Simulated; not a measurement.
# AlN (P6_3mc): the host for defect calculations, part 3 of 4

Aim: the runs on the perfect crystal AlN (P6_3mc) that a defect calculation needs first.

Plane-wave PAW DFT, LDA; single point of the host's primitive cell on a dense mesh (the session's first sound run).

So far: The structure; Primitive cell on a dense mesh; Self-consistent run.

### Step 4. Defect free supercell relaxed from its symmetric sites

This cell, the one that will hold the defects, is built from the relaxed host. Its coarser k-points can move the atoms a little, so it is relaxed from the symmetric sites, as the reference for the test of stability.

This step: plane-wave PAW DFT, LDA; relaxation of the defect-free supercell from its symmetric sites.

pristine.symmetric/input.yaml, as its differences from pristine.sampling/input.yaml of step 3:

```diff
@@ -208 +208,12 @@
   max_iter: 80
+output:
+  forces: true
+relax:
+  f_tol: 0.01
+  max_steps: 60
+  escape_saddle: false
+checkpoint:
+  write: "../pristine.symmetric.run"
+  compress: false
+  write_wavefunctions: false
+  write_every: 100000
```

On the command line:

```console
$ dft run input.yaml --threads 4 --pin off --max-ram 14131MiB --backend cpu --events-out ev --progress --plain --runs-dir out
```

Numbers of over 12 decimals in the logs are rounded to 6 here.

Log:

```text
[... repeated set-up lines and file paths are left out, and long positions are rounded to six places ...]
[...]
Crystal: 192 atoms, lattice volume = 1960.459 Å³
Basis set: ecut = 420 eV, 38359 PW (Γ), exchange–correlation on 180×180×200 points (8 copies of the dense FFT grid, shifted against one another)
Bands: 576, of which v1, the nominal top of the filled ones, is band 384 counted from 1 (383 counted from 0)
Symmetry: 576 space group operations
[...]
k-points: 1
[...]
SCF iter   1: F=—  HF=-85425.213376 eV  |F-HF|=—  |Δ(HF+E_count)|=         —  Δρ=8.52e-3  dr2=1.59e0  ethr=1.77e-3  ⟨swp⟩=6.0  Hψ=2621  notcnv=0  defer=54
[...]
SCF iter   6: F=-85424.684036 eV  HF=-85424.684036 eV  |F-HF|=3.58e-9  |Δ(HF+E_count)|=   1.48e-7  Δρ=9.59e-7  dr2=9.37e-9  ethr=9.18e-11  ⟨swp⟩=1.0  Hψ=1354  notcnv=0
SCF 1 converged in 6 iterations: F = -85424.684036 eV  dr2 = 9.37e-9
[...]
relax step   1: F+E_penalty+E_count = -85424.68403622 eV  Δ(F+E_penalty+E_count) = +0.000e0 eV  max|allowed force component| = 1.669e-2 eV/Å  Δτ_max = 0.0000 Å  (6 SCF iters, dr2 threshold 2.50e-6 eV, accepted)
[... the SCF cycles and remarks between the steps are left out from here to the last step ...]
relax step   2: F+E_penalty+E_count = -85424.68449449 eV  Δ(F+E_penalty+E_count) = -4.583e-4 eV  max|allowed force component| = 1.241e-2 eV/Å  Δτ_max = 0.0002 Å  (7 SCF iters, accepted)
SCF iter   1: F=—  HF=-85424.684848 eV  |F-HF|=—  |Δ(HF+E_count)|=         —  Δρ=1.02e-4  dr2=1.98e-4  ethr=2.60e-7  ⟨swp⟩=2.0  Hψ=1061  notcnv=0  defer=185
[...]
SCF iter   6: F=-85424.685063 eV  HF=-85424.685063 eV  |F-HF|=0.00e0  |Δ(HF+E_count)|=  1.46e-10  Δρ=4.36e-8  dr2=3.19e-11  ethr=1.00e-12  ⟨swp⟩=1.0  Hψ=971  notcnv=0
SCF 3 converged in 6 iterations: F = -85424.685063 eV  dr2 = 3.19e-11
relax step   3: F+E_penalty+E_count = -85424.68506307 eV  Δ(F+E_penalty+E_count) = -5.686e-4 eV  max|allowed force component| = 3.950e-5 eV/Å  Δτ_max = 0.0005 Å  (6 SCF iters, accepted)
SCF converged after 6 iterations
Free energy (F): -85424.685063 eV
[...]
Internal energy: -85424.685063 eV  (E = F + TS)
E sigma→0 (E₀):  -85424.685063 eV
Fermi energy:    9.322464 eV
[...]
--- Forces (eV/Å), atoms counted from 1 ---
  atom   1  Al     0.00000000    -0.00000000    -0.00003971
  atom   2  Al     0.00000000     0.00000000    -0.00003971
  atom   3  N     -0.00000000     0.00000000     0.00003929
  atom   4  N      0.00000000    -0.00000000     0.00003929
  atom   5  Al     0.00000000    -0.00000000    -0.00003971
  atom   6  Al    -0.00000000     0.00000000    -0.00003971
  atom   7  N     -0.00000000     0.00000000     0.00003929
  atom   8  N      0.00000000    -0.00000000     0.00003929
  atom   9  Al    -0.00000000    -0.00000000    -0.00003971
  atom  10  Al     0.00000000     0.00000000    -0.00003971
  atom  11  N     -0.00000000     0.00000000     0.00003929
  atom  12  N     -0.00000000    -0.00000000     0.00003929
  atom  13  Al     0.00000000    -0.00000000    -0.00003971
  atom  14  Al    -0.00000000     0.00000000    -0.00003971
  atom  15  N     -0.00000000     0.00000000     0.00003929
  atom  16  N     -0.00000000     0.00000000     0.00003929
  atom  17  Al     0.00000000     0.00000000    -0.00003971
  atom  18  Al    -0.00000000     0.00000000    -0.00003971
  atom  19  N     -0.00000000     0.00000000     0.00003929
  atom  20  N      0.00000000    -0.00000000     0.00003929
  atom  21  Al    -0.00000000    -0.00000000    -0.00003971
  atom  22  Al    -0.00000000     0.00000000    -0.00003971
  atom  23  N      0.00000000     0.00000000     0.00003929
  atom  24  N      0.00000000    -0.00000000     0.00003929
  atom  25  Al    -0.00000000     0.00000000    -0.00003971
  atom  26  Al     0.00000000     0.00000000    -0.00003971
  atom  27  N     -0.00000000     0.00000000     0.00003929
  atom  28  N     -0.00000000     0.00000000     0.00003929
  atom  29  Al     0.00000000     0.00000000    -0.00003971
  atom  30  Al     0.00000000     0.00000000    -0.00003971
  atom  31  N      0.00000000    -0.00000000     0.00003929
  atom  32  N     -0.00000000     0.00000000     0.00003929
  atom  33  Al    -0.00000000     0.00000000    -0.00003971
  atom  34  Al     0.00000000     0.00000000    -0.00003971
  atom  35  N     -0.00000000     0.00000000     0.00003929
  atom  36  N     -0.00000000     0.00000000     0.00003929
  atom  37  Al    -0.00000000    -0.00000000    -0.00003971
  atom  38  Al     0.00000000     0.00000000    -0.00003971
  atom  39  N     -0.00000000    -0.00000000     0.00003929
  atom  40  N     -0.00000000    -0.00000000     0.00003929
[...]
atom 181  Al    -0.00000000    -0.00000000    -0.00003971
  atom 182  Al     0.00000000     0.00000000    -0.00003971
  atom 183  N     -0.00000000     0.00000000     0.00003929
  atom 184  N      0.00000000    -0.00000000     0.00003929
  atom 185  Al     0.00000000    -0.00000000    -0.00003971
  atom 186  Al    -0.00000000    -0.00000000    -0.00003971
  atom 187  N     -0.00000000     0.00000000     0.00003929
  atom 188  N     -0.00000000    -0.00000000     0.00003929
  atom 189  Al    -0.00000000    -0.00000000    -0.00003971
  atom 190  Al    -0.00000000    -0.00000000    -0.00003971
  atom 191  N      0.00000000    -0.00000000     0.00003929
  atom 192  N      0.00000000    -0.00000000     0.00003929
  max |Σ_I F_I| component: 4.06e-5 eV/Å
--- Relaxed structure (3 steps of the walk, 3 accepted, 0 SCFs on fresh bases) ---
  F+E_penalty+E_count = -85424.68506307 eV   max|allowed force component| = 3.950e-5 eV/Å
  atoms:
    - { symbol: Al, position: [0.166667, 0.083333, 0.165626] }
    - { symbol: Al, position: [0.083333, 0.166667, 0.332293] }
    - { symbol: N, position: [0.083333, 0.166667, 0.126374] }
    - { symbol: N, position: [0.166667, 0.083333, 0.293041] }
    - { symbol: Al, position: [0.166667, 0.083333, 0.498959] }
    - { symbol: Al, position: [0.083333, 0.166667, 0.665626] }
    - { symbol: N, position: [0.083333, 0.166667, 0.459707] }
    - { symbol: N, position: [0.166667, 0.083333, 0.626374] }
    - { symbol: Al, position: [0.166667, 0.083333, 0.832293] }
    - { symbol: Al, position: [0.083333, 0.166667, 0.998959] }
    - { symbol: N, position: [0.083333, 0.166667, 0.793041] }
    - { symbol: N, position: [0.166667, 0.083333, 0.959707] }
    - { symbol: Al, position: [0.166667, 0.333333, 0.165626] }
    - { symbol: Al, position: [0.083333, 0.416667, 0.332293] }
    - { symbol: N, position: [0.083333, 0.416667, 0.126374] }
    - { symbol: N, position: [0.166667, 0.333333, 0.293041] }
    - { symbol: Al, position: [0.166667, 0.333333, 0.498959] }
    - { symbol: Al, position: [0.083333, 0.416667, 0.665626] }
    - { symbol: N, position: [0.083333, 0.416667, 0.459707] }
    - { symbol: N, position: [0.166667, 0.333333, 0.626374] }
    - { symbol: Al, position: [0.166667, 0.333333, 0.832293] }
    - { symbol: Al, position: [0.083333, 0.416667, 0.998959] }
    - { symbol: N, position: [0.083333, 0.416667, 0.793041] }
    - { symbol: N, position: [0.166667, 0.333333, 0.959707] }
    - { symbol: Al, position: [0.166667, 0.583333, 0.165626] }
    - { symbol: Al, position: [0.083333, 0.666667, 0.332293] }
    - { symbol: N, position: [0.083333, 0.666667, 0.126374] }
    - { symbol: N, position: [0.166667, 0.583333, 0.293041] }
    - { symbol: Al, position: [0.166667, 0.583333, 0.498959] }
    - { symbol: Al, position: [0.083333, 0.666667, 0.665626] }
    - { symbol: N, position: [0.083333, 0.666667, 0.459707] }
    - { symbol: N, position: [0.166667, 0.583333, 0.626374] }
    - { symbol: Al, position: [0.166667, 0.583333, 0.832293] }
    - { symbol: Al, position: [0.083333, 0.666667, 0.998959] }
    - { symbol: N, position: [0.083333, 0.666667, 0.793041] }
    - { symbol: N, position: [0.166667, 0.583333, 0.959707] }
    - { symbol: Al, position: [0.166667, 0.833333, 0.165626] }
    - { symbol: Al, position: [0.083333, 0.916667, 0.332293] }
    - { symbol: N, position: [0.083333, 0.916667, 0.126374] }
    - { symbol: N, position: [0.166667, 0.833333, 0.293041] }
    - { symbol: Al, position: [0.166667, 0.833333, 0.498959] }
    - { symbol: Al, position: [0.083333, 0.916667, 0.665626] }
    - { symbol: N, position: [0.083333, 0.916667, 0.459707] }
    - { symbol: N, position: [0.166667, 0.833333, 0.626374] }
    - { symbol: Al, position: [0.166667, 0.833333, 0.832293] }
    - { symbol: Al, position: [0.083333, 0.916667, 0.998959] }
    - { symbol: N, position: [0.083333, 0.916667, 0.793041] }
    - { symbol: N, position: [0.166667, 0.833333, 0.959707] }
    - { symbol: Al, position: [0.416667, 0.083333, 0.165626] }
    - { symbol: Al, position: [0.333333, 0.166667, 0.332293] }
    - { symbol: N, position: [0.333333, 0.166667, 0.126374] }
    - { symbol: N, position: [0.416667, 0.083333, 0.293041] }
    - { symbol: Al, position: [0.416667, 0.083333, 0.498959] }
    - { symbol: Al, position: [0.333333, 0.166667, 0.665626] }
    - { symbol: N, position: [0.333333, 0.166667, 0.459707] }
    - { symbol: N, position: [0.416667, 0.083333, 0.626374] }
    - { symbol: Al, position: [0.416667, 0.083333, 0.832293] }
    - { symbol: Al, position: [0.333333, 0.166667, 0.998959] }
    - { symbol: N, position: [0.333333, 0.166667, 0.793041] }
    - { symbol: N, position: [0.416667, 0.083333, 0.959707] }
    - { symbol: Al, position: [0.416667, 0.333333, 0.165626] }
    - { symbol: Al, position: [0.333333, 0.416667, 0.332293] }
    - { symbol: N, position: [0.333333, 0.416667, 0.126374] }
    - { symbol: N, position: [0.416667, 0.333333, 0.293041] }
    - { symbol: Al, position: [0.416667, 0.333333, 0.498959] }
    - { symbol: Al, position: [0.333333, 0.416667, 0.665626] }
    - { symbol: N, position: [0.333333, 0.416667, 0.459707] }
    - { symbol: N, position: [0.416667, 0.333333, 0.626374] }
    - { symbol: Al, position: [0.416667, 0.333333, 0.832293] }
    - { symbol: Al, position: [0.333333, 0.416667, 0.998959] }
    - { symbol: N, position: [0.333333, 0.416667, 0.793041] }
    - { symbol: N, position: [0.416667, 0.333333, 0.959707] }
    - { symbol: Al, position: [0.416667, 0.583333, 0.165626] }
    - { symbol: Al, position: [0.333333, 0.666667, 0.332293] }
    - { symbol: N, position: [0.333333, 0.666667, 0.126374] }
    - { symbol: N, position: [0.416667, 0.583333, 0.293041] }
    - { symbol: Al, position: [0.416667, 0.583333, 0.498959] }
    - { symbol: Al, position: [0.333333, 0.666667, 0.665626] }
    - { symbol: N, position: [0.333333, 0.666667, 0.459707] }
    - { symbol: N, position: [0.416667, 0.583333, 0.626374] }
[...]
- { symbol: Al, position: [0.916667, 0.583333, 0.165626] }
    - { symbol: Al, position: [0.833333, 0.666667, 0.332293] }
    - { symbol: N, position: [0.833333, 0.666667, 0.126374] }
    - { symbol: N, position: [0.916667, 0.583333, 0.293041] }
    - { symbol: Al, position: [0.916667, 0.583333, 0.498959] }
    - { symbol: Al, position: [0.833333, 0.666667, 0.665626] }
    - { symbol: N, position: [0.833333, 0.666667, 0.459707] }
    - { symbol: N, position: [0.916667, 0.583333, 0.626374] }
    - { symbol: Al, position: [0.916667, 0.583333, 0.832293] }
    - { symbol: Al, position: [0.833333, 0.666667, 0.998959] }
    - { symbol: N, position: [0.833333, 0.666667, 0.793041] }
    - { symbol: N, position: [0.916667, 0.583333, 0.959707] }
    - { symbol: Al, position: [0.916667, 0.833333, 0.165626] }
    - { symbol: Al, position: [0.833333, 0.916667, 0.332293] }
    - { symbol: N, position: [0.833333, 0.916667, 0.126374] }
    - { symbol: N, position: [0.916667, 0.833333, 0.293041] }
    - { symbol: Al, position: [0.916667, 0.833333, 0.498959] }
    - { symbol: Al, position: [0.833333, 0.916667, 0.665626] }
    - { symbol: N, position: [0.833333, 0.916667, 0.459707] }
    - { symbol: N, position: [0.916667, 0.833333, 0.626374] }
    - { symbol: Al, position: [0.916667, 0.833333, 0.832293] }
    - { symbol: Al, position: [0.833333, 0.916667, 0.998959] }
    - { symbol: N, position: [0.833333, 0.916667, 0.793041] }
    - { symbol: N, position: [0.916667, 0.833333, 0.959707] }
```

Elapsed: 66 s, on 4 threads of Arm Neoverse V1, shared host; peak memory 2.8 GiB; 4.2 min of CPU time.

No atom moved by 0.005 Å in the relaxation.

(Part 3 of 4 ends here.)

[Logs are printed without paths, hosts, clocks, repeated set-up lines and the standing remarks that a program may print on its own settings, such as how far it seeks lower states.]

[Hosts, paths, dates, database ids (printed as entryN), source tags and the programs' standing remarks are cut or masked in the printed files.]

[Runs of the host that timed out are not shown.]

[For some hosts the program warned that the k-mesh of the response run may be too coarse for force constants and the static dielectric constant; such warnings are not always shown.]
